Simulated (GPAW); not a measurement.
# GaS (GaSe-type monolayer): G0W0 on several meshes in GPAW

How does the mesh move the gap of GaS (GaSe-type monolayer)?

Calculated with GPAW 26.7.0; LDA and many-body steps on it, plane waves.

## Step 1: The structure

The cell holds 4 atoms: 2 Ga and 2 S. Cell: a = 3.550 Å, b = 3.550 Å, c = 15.300 Å, α = 90.0°, β = 90.0°, γ = 120.0°. Vacuum lies along c.

Structure file:

```xyz
4
Lattice="3.5497 0.0000 0.0000 -1.7748 3.0741 0.0000 0.0000 0.0000 15.3000" Properties=species:S:1:pos:R:3
Ga    0.0000    2.0494    8.8600
Ga    0.0000    2.0494    6.4400
S     1.7748    1.0247    9.9541
S     1.7748    1.0247    5.3459
```

The structure was relaxed with LDA. The runs that relaxed it are not among those shown.

## Step 2: Empty states on the mesh, 9×9×1 mesh, 281 bands

This step: GPAW 26.7.0; DFT, LDA, plane waves, PAW.

The sums over transitions need many empty states on a uniform mesh; this step solves for them.

run.py reads:

```python
import json
import numpy as np
from gpaw.mpi import world
from gpaw import GPAW

calc = GPAW('gs.gpw').fixed_density(kpts={'size': (9, 9, 1), 'gamma': True},
    parallel={'domain': 1, 'band': 1},
    txt='nscf.txt')
calc.diagonalize_full_hamiltonian(nbands=281)
calc.write('full.gpw', mode='all')
res = {}
kpts = calc.get_ibz_k_points()
res['kpts'] = kpts
res['eigenvalues'] = [calc.get_eigenvalues(kpt=k) for k in range(len(kpts))]
res['n_electrons'] = calc.get_number_of_electrons()

if world.rank == 0:
    with open('result.json', 'w') as f:
        json.dump(res, f, default=lambda x: x.tolist())
```

The run is started by

```console
$ mpirun -n 12 gpaw python run.py
```

Numbers of over 12 decimals in the logs are rounded to 6 here.

Log:

```text
Diagonalizing LCAO Hamiltonian
Converting LCAO to pw mode
convergence criteria:
- Maximum integral of absolute [eigenst]ate change: 4e-08 eV^2 / valence electron
maximum number of iterations: 100

SCF iterations
|iter     |     time |      energy | eigst |  dens |
|iter:   1|  |             | +0.69 |       |
|iter:   2|  |             | -0.73 |       |
|iter:   3|  |             | -1.55 |       |
[...]
|iter:  12|  |             | -6.75 |       |
|iter:  13|  |             | -7.26 |       |
|iter:  14|  |             | -7.83c|       |
SCF steps: 14
  __  _  _
 | _ |_)|_||  |
 |__||  | ||/\| - 26.7.0

Input parameters:
  mode=PW(ecut=450.000000),
  convergence={'density': 1e-06, 'bands': -3},
  gpts=array([18, 18, 75]),
  kpts=MonkhorstPack(size=(9, 9, 1), gamma=True),
  maxiter=100,
  nbands=17,
  occupations=Occupations(name='fermi-dirac', width=0.001, fixmagmom=False),
  parallel={'domain': 1, 'band': 1},
  xc=XC(name='LDA')
Matrix size: 3617x3617
# Writing to full.gpw (mode='all')
  [... matrices ...]

timing:  # [seconds]
  Total: 47.938  # ━━━━━━━━━━━━━━━━━━━━━━━━━━━━━━━━━━━━━━━━━━━━━━━━━━━━━━━━━━
```

Wall time 55 s (12 MPI ranks of AMD EPYC 7R43, shared host); peak memory 12 GiB.

This step gave:

| Property | Result |
| --- | --- |
| gap | 2.494 eV |
| k of the valence top | 0.2222, -0.1111, 0 |
| k of the conduction bottom | 0.4444, 0, 0 |
| least direct gap | 2.840 eV |
| k points computed | 12 |
| lowest point of the top converged band, above the valence top | 77.0313 eV |

On this mesh the gap is 2.494 eV.

## Step 3: 9×9×1

G0W0 replaces the xc potential by the self-energy, built once from these orbitals. Only a window of levels is corrected, while the sums run over the empty bands that the input names.

This step: G0W0 on LDA, plane waves, PAW.

run.py reads:

```python
import json
import numpy as np
from gpaw.mpi import world
from gpaw.response.g0w0 import G0W0

gw = G0W0('full.gpw',
    filename='gw',
    kpts=[0, 2, 9],
    bands=(7, 11),
    ecut=48,
    nbands=126,
    truncation='2D',
    integrate_gamma='sphere',
    q0_correction=True,
    frequencies={'type': 'nonlinear', 'domega0': 0.15, 'omega2': 15.0},
    eta=0.1,
    nblocksmax=True)
gw.calculate()
res = {mode: {k: v for k, v in r.items() if k != 'sigma_eskwn'}
       for mode, r in gw.all_results.items()}

if world.rank == 0:
    with open('result.json', 'w') as f:
        json.dump(res, f, default=lambda x: x.tolist())
```

The run is started by

```console
$ mpirun -n 16 gpaw python run.py
```

Log:

```text
Using integrator: PointIntegrator
NonLinearFrequencyDescriptor(from 0.000 to 60.475 eV, 152 points)
Nonperiodic BCs:  [False False  True]
Using integrator: PointIntegrator
NonLinearFrequencyDescriptor(from 0.000 to 60.475 eV, 152 points)
Nonperiodic BCs:  [False False  True]
Applying analytical 2D correction to W:
    Evaluating Gamma point contribution to W on a 19x19x1 grid
  ___  _ _ _
 |   || | | |
 | | || | | |
 |__ ||_____|
 |___|

BZ k-points: Symmetries present (total): 12

  [... matrices ...]
81 k-points: 9 x 9 x 1 Monkhorst-Pack grid
12 k-points in the irreducible part of the Brillouin zone
       k-points in crystal coordinates                weights
   0:     0.00000000    0.00000000    0.00000000          1/81
   1:     0.11111111    0.00000000    0.00000000          6/81
   2:     0.22222222   -0.11111111    0.00000000          6/81
   3:     0.22222222    0.00000000    0.00000000          6/81
   4:     0.33333333   -0.11111111    0.00000000         12/81
   5:     0.33333333    0.00000000    0.00000000          6/81
   6:     0.33333333    0.33333333    0.00000000          2/81
   7:     0.44444444   -0.22222222    0.00000000          6/81
   8:     0.44444444   -0.11111111    0.00000000         12/81
   9:     0.44444444    0.00000000    0.00000000          6/81
          ...
  11:     0.44444444    0.44444444    0.00000000          6/81

Distributing spins, k-points and bands (1 x 3 x 4) over 2 processes
Number of blocks: 8

Quasi particle states:
k-points (IBZ indices): [0, 2, 9]
Band range: (7, 11)
  [... matrices ...]
Computational parameters:
Plane wave cut-off: 48 eV
Number of bands: 126
Coulomb cutoff: 2D
Broadening: 0.1 eV

fxc modes: GW
Kernel: RPA
Using full-frequency real axis integration
Summing all q:

Calculating screened Coulomb potential
2D Coulomb truncation
NonLinearFrequencyDescriptor(from 0.000 to 60.475 eV, 152 points)
Removing empty qpoint cache files...

Calculating chi0 body with:
    Ground state adapter containing:
    Number of spins: 1
    Number of kpoints: 81
    Number of irreducible kpoints: 12
    Number of completely occupied states: 9
    Number of partially occupied states: 9
    Occupied states memory: 3.337097 M / cpu

    Linear response parametrization:
    q_c: [0.0, 0.0, 0.0]
    Number of frequency points: 152
    Planewave cutoff: 48.0
    Number of bands: 126
    Number of planewaves: 113
    Broadening (eta): 0.1
    comm.size: 16
    kncomm.size: 2
    blockcomm.size: 8

    Memory estimate of potentially large arrays:
        chi0_wGG: 3.701950 M / cpu
Integrating chi0 body.

Symmetries of q_c:
    Direct symmetries (Uq -> q): 12
    Indirect symmetries (TUq -> q): 12
In total 24 allowed symmetries.

  [... matrices ...]
12 groups of equivalent kpoints. 85.185185% reduction.

Integral kind: spectral function
Integrating chi0 head and wings.

Symmetries of q_c:
    Direct symmetries (Uq -> q): 12
    Indirect symmetries (TUq -> q): 12
In total 24 allowed symmetries.

  [... matrices ...]
12 groups of equivalent kpoints. 85.185185% reduction.

Integral kind: spectral function wings

Calculating chi0 body with:
    Ground state adapter containing:
    Number of spins: 1
    Number of kpoints: 81
    Number of irreducible kpoints: 12
    Number of completely occupied states: 9
    Number of partially occupied states: 9
[... the further q-points ...]

Results:
f:      Occupation numbers
eps:     KS-eigenvalues [eV]
vxc:     KS vxc [eV]
exx:     Exact exchange [eV]
sigma:   Self-energies [eV]
dsigma:  Self-energy derivatives
Z:       Renormalization factors
qp:      QP-energies [eV]

k-point 0 (0): (0.000, 0.000, 0.000)                GW
band       f     eps     vxc     exx   sigma  dsigma       Z      qp
                                                                   GW
   7   1.000  -1.994 -16.375 -18.674   1.922  -0.311   0.763  -2.281
   8   1.000  -1.482 -13.927 -16.030   1.527  -0.311   0.763  -1.922
   9   0.000   1.358 -14.815 -10.133  -2.715  -0.262   0.792   2.917
  10   0.000   2.369 -13.956  -8.952  -3.051  -0.261   0.793   3.917

k-point 1 (2): (0.222, -0.111, 0.000)                GW
band       f     eps     vxc     exx   sigma  dsigma       Z      qp
                                                                   GW
   7   1.000  -2.610 -15.753 -18.247   2.043  -0.322   0.757  -2.951
   8   1.000  -1.348 -14.389 -16.448   1.547  -0.299   0.770  -1.743
[...]
k-point 2 (9): (0.444, 0.000, 0.000)                GW
band       f     eps     vxc     exx   sigma  dsigma       Z      qp
                                                                   GW
[...]
8   1.000  -2.452 -13.722 -15.892   1.656  -0.312   0.762  -2.843
   9   0.000   1.146 -12.270  -8.146  -2.766  -0.263   0.792   2.221
  10   0.000   1.507 -14.226  -9.497  -2.717  -0.270   0.788   3.092
```

Wall time 81 s (16 MPI ranks); peak memory 5.2 GiB.

Numbers from this step:

```yaml
g0w0_gap_on_the_points_computed: 3.964 eV
least_direct_g0w0_gap_on_the_computed_points: 4.839 eV
z_at_the_valence_top: 0.7700
z_at_the_conduction_bottom: 0.7915
starting_gap_on_the_mesh: 2.494 eV
k_of_the_valence_top: 0.2222, -0.1111, 0
k_of_the_conduction_bottom: 0.4444, 0, 0
```

The gap on the mesh goes from 2.49 eV to 3.96 eV, a correction of +1.47 eV.

## Step 4: Empty states on the mesh, 6×6×1 mesh, 136 bands

This step: DFT, LDA, plane waves, PAW.

run.py reads:

```python
import json
import numpy as np
from gpaw.mpi import world
from gpaw import GPAW

calc = GPAW('gs.gpw').fixed_density(kpts={'size': (6, 6, 1), 'gamma': True},
    nbands=158,
    convergence={'bands': 136},
    txt='nscf.txt')
calc.write('full.gpw', mode='all')
res = {}
kpts = calc.get_ibz_k_points()
res['kpts'] = kpts
res['eigenvalues'] = [calc.get_eigenvalues(kpt=k) for k in range(len(kpts))]
res['n_electrons'] = calc.get_number_of_electrons()

if world.rank == 0:
    with open('result.json', 'w') as f:
        json.dump(res, f, default=lambda x: x.tolist())
```

The run is started by

```console
$ mpirun -n 16 gpaw python run.py
```

Log:

```text
Diagonalizing LCAO Hamiltonian
Converting LCAO to pw mode
convergence criteria:
- Maximum integral of absolute [eigenst]ate change: 4e-08 eV^2 / valence electron
maximum number of iterations: 100

SCF iterations
|iter     |     time |      energy | eigst |  dens |
|iter:   1|  |             | +4.28 |       |
|iter:   2|  |             | +3.06 |       |
|iter:   3|  |             | +1.95 |       |
[...]
|iter:  12|  |             | -6.35 |       |
|iter:  13|  |             | -6.86 |       |
|iter:  14|  |             | -7.50c|       |
SCF steps: 14
  __  _  _
 | _ |_)|_||  |
 |__||  | ||/\| - 26.7.0

Input parameters:
  mode=PW(ecut=450.000000),
  convergence={'bands': 136},
  gpts=array([18, 18, 75]),
  kpts=MonkhorstPack(size=(6, 6, 1), gamma=True),
  maxiter=100,
  nbands=158,
  occupations=Occupations(name='fermi-dirac', width=0.001, fixmagmom=False),
  parallel={},
  xc=XC(name='LDA')
# Writing to full.gpw (mode='all')
  [... matrices ...]

timing:  # [seconds]
  Total: 0.143  # ━━━━━━━━━━━━━━━━━━━━━━━━━━━━━━━━━━━━━━━━━━━━━━━━━━━━━━━━━━━
```

Elapsed: 14 s, on 16 MPI ranks; peak memory 2.6 GiB; 3.4 min of CPU time.

This step gave:

- gap: 2.485 eV
- k of the valence top: 0.1667, 0, 0
- k of the conduction bottom: 0.5, 0.5, 0
- least direct gap: 2.840 eV
- k points computed: 7
- lowest point of the top converged band, above the valence top: 46.02 eV

On this mesh the gap is 2.485 eV.

## Step 5: 6×6×1

This step: G0W0 on LDA, plane waves, PAW.

run.py reads:

```python
import json
import numpy as np
from gpaw.mpi import world
from gpaw.response.g0w0 import G0W0

gw = G0W0('full.gpw',
    filename='gw',
    kpts=[0, 1, 6],
    bands=(7, 11),
    ecut=48,
    nbands=126,
    truncation='2D',
    integrate_gamma='sphere',
    q0_correction=True,
    frequencies={'type': 'nonlinear', 'domega0': 0.15, 'omega2': 15.0},
    eta=0.1,
    nblocksmax=True)
gw.calculate()
res = {mode: {k: v for k, v in r.items() if k != 'sigma_eskwn'}
       for mode, r in gw.all_results.items()}

if world.rank == 0:
    with open('result.json', 'w') as f:
        json.dump(res, f, default=lambda x: x.tolist())
```

The run is started by

```console
$ mpirun -n 16 gpaw python run.py
```

Log:

```text
Using integrator: PointIntegrator
NonLinearFrequencyDescriptor(from 0.000 to 60.475 eV, 152 points)
Nonperiodic BCs:  [False False  True]
Using integrator: PointIntegrator
NonLinearFrequencyDescriptor(from 0.000 to 60.475 eV, 152 points)
Nonperiodic BCs:  [False False  True]
Applying analytical 2D correction to W:
    Evaluating Gamma point contribution to W on a 27x27x1 grid
  ___  _ _ _
 |   || | | |
 | | || | | |
 |__ ||_____|
 |___|

BZ k-points: Symmetries present (total): 12

  [... matrices ...]
36 k-points: 6 x 6 x 1 Monkhorst-Pack grid + [1/12,1/12,0.000000]
7 k-points in the irreducible part of the Brillouin zone
       k-points in crystal coordinates                weights
   0:     0.00000000    0.00000000    0.00000000          1/36
   1:     0.16666667    0.00000000    0.00000000          6/36
   2:     0.33333333   -0.16666667    0.00000000          6/36
   3:     0.33333333    0.00000000    0.00000000          6/36
   4:     0.33333333    0.33333333    0.00000000          2/36
   5:     0.50000000    0.33333333    0.00000000         12/36
   6:     0.50000000    0.50000000    0.00000000          3/36

Distributing spins, k-points and bands (1 x 3 x 4) over 2 processes
Number of blocks: 8

Quasi particle states:
k-points (IBZ indices): [0, 1, 6]
Band range: (7, 11)
  [... matrices ...]
Computational parameters:
Plane wave cut-off: 48 eV
Number of bands: 126
Coulomb cutoff: 2D
Broadening: 0.1 eV

fxc modes: GW
Kernel: RPA
Using full-frequency real axis integration
Summing all q:

Calculating screened Coulomb potential
2D Coulomb truncation
NonLinearFrequencyDescriptor(from 0.000 to 60.475 eV, 152 points)
Removing empty qpoint cache files...

Calculating chi0 body with:
    Ground state adapter containing:
    Number of spins: 1
    Number of kpoints: 36
[...]
comm.size: 16
    kncomm.size: 2
    blockcomm.size: 8

    Memory estimate of potentially large arrays:
        chi0_wGG: 3.701950 M / cpu
Integrating chi0 body.

Symmetries of q_c:
    Direct symmetries (Uq -> q): 12
    Indirect symmetries (TUq -> q): 12
In total 24 allowed symmetries.

  [... matrices ...]
7 groups of equivalent kpoints. 80.555556% reduction.

Integral kind: spectral function
Integrating chi0 head and wings.

Symmetries of q_c:
    Direct symmetries (Uq -> q): 12
    Indirect symmetries (TUq -> q): 12
In total 24 allowed symmetries.

  [... matrices ...]
7 groups of equivalent kpoints. 80.555556% reduction.

Integral kind: spectral function wings

Calculating chi0 body with:
    Ground state adapter containing:
    Number of spins: 1
    Number of kpoints: 36
    Number of irreducible kpoints: 7
    Number of completely occupied states: 9
    Number of partially occupied states: 9
[... the further q-points ...]

Results:
f:      Occupation numbers
eps:     KS-eigenvalues [eV]
vxc:     KS vxc [eV]
exx:     Exact exchange [eV]
sigma:   Self-energies [eV]
dsigma:  Self-energy derivatives
Z:       Renormalization factors
qp:      QP-energies [eV]

k-point 0 (0): (0.000, 0.000, 0.000)                GW
band       f     eps     vxc     exx   sigma  dsigma       Z      qp
                                                                   GW
   7   1.000  -1.994 -16.375 -18.711   1.973  -0.316   0.760  -2.270
   8   1.000  -1.482 -13.927 -16.028   1.517  -0.313   0.761  -1.927
   9   0.000   1.358 -14.815 -10.090  -2.764  -0.275   0.785   2.897
[...]
k-point 1 (1): (0.167, 0.000, 0.000)                GW
band       f     eps     vxc     exx   sigma  dsigma       Z      qp
                                                                   GW
[...]
k-point 2 (6): (0.500, 0.500, 0.000)                GW
band       f     eps     vxc     exx   sigma  dsigma       Z      qp
                                                                   GW
[...]
9   0.000   1.131 -12.328  -8.200  -2.790  -0.264   0.791   2.189
  10   0.000   1.445 -14.188  -9.467  -2.726  -0.268   0.789   3.018
```

The job ended after 21 s (16 MPI ranks; peak memory 4.6 GiB; 5.5 min of CPU time).

This step gave:

```
G0W0 gap on the points computed              : 3.946 eV
least direct G0W0 gap on the computed points : 4.825 eV
Z at the valence top                         : 0.7689
Z at the conduction bottom                   : 0.7910
starting gap on the mesh                     : 2.485 eV
k of the valence top                         : 0.1667, 0, 0
k of the conduction bottom                   : 0.5, 0.5, 0
```

Against G0W0 in GPAW (9×9×1 mesh, 126 bands, screening to 48 eV, full frequency, Hilbert transform), the gap moves by −0.017 eV.

## Step 6: The runs together

Times are wall times on 16 MPI ranks of AMD EPYC 7R43, shared host, good to a factor of about two.

| run | mesh | bands | screening cutoff (eV) | DFT gap (eV) | gap on the mesh (eV) | direct (eV) | time |
| --- | --- | --- | --- | --- | --- | --- | --- |
| 9×9×1 | 9×9×1 | 126 | 48 | 2.494 | 3.964 | 4.839 | 81 s |
| 6×6×1 | 6×6×1 | 126 | 48 | 2.485 | 3.946 | 4.825 | 21 s |

## Step 7: Results

```
9×9×1        : 3.964 eV
6×6×1        : 3.946 eV
known limits : not at the basis limit; no spin-orbit coupling
```

6×6×1: −0.017 eV against 9×9×1, −0.010 eV of it in the start. Bands and cutoff are finite, so the gap is not at the basis limit. The miss can reach some tenths of an eV and take either sign; the mesh is an error of its own. These stock PAW sets were not made for GW; the filled d or f shell of Ga lies in the frozen core, which bears on start and correction. In the G0W0 runs levels were corrected at 3 k points alone, so a gap called «on the mesh» is the least over those, and an edge elsewhere would be missed. The many-body steps are scalar-relativistic: spin-orbit coupling is not in them.

[Paths, hosts, dates, memory and timing lines, banners, echoed tables and standing remarks are left out of the program output.]

[Logs are printed without paths, hosts, clocks, repeated set-up lines and the standing remarks that a program may print on its own settings, such as how far it seeks lower states.]

[Runs of the session that timed out or met a known fault of the program may be left out.]

[Hosts, paths, dates, database ids (printed as entryN), source tags and the programs' standing remarks are cut or masked in the printed files.]
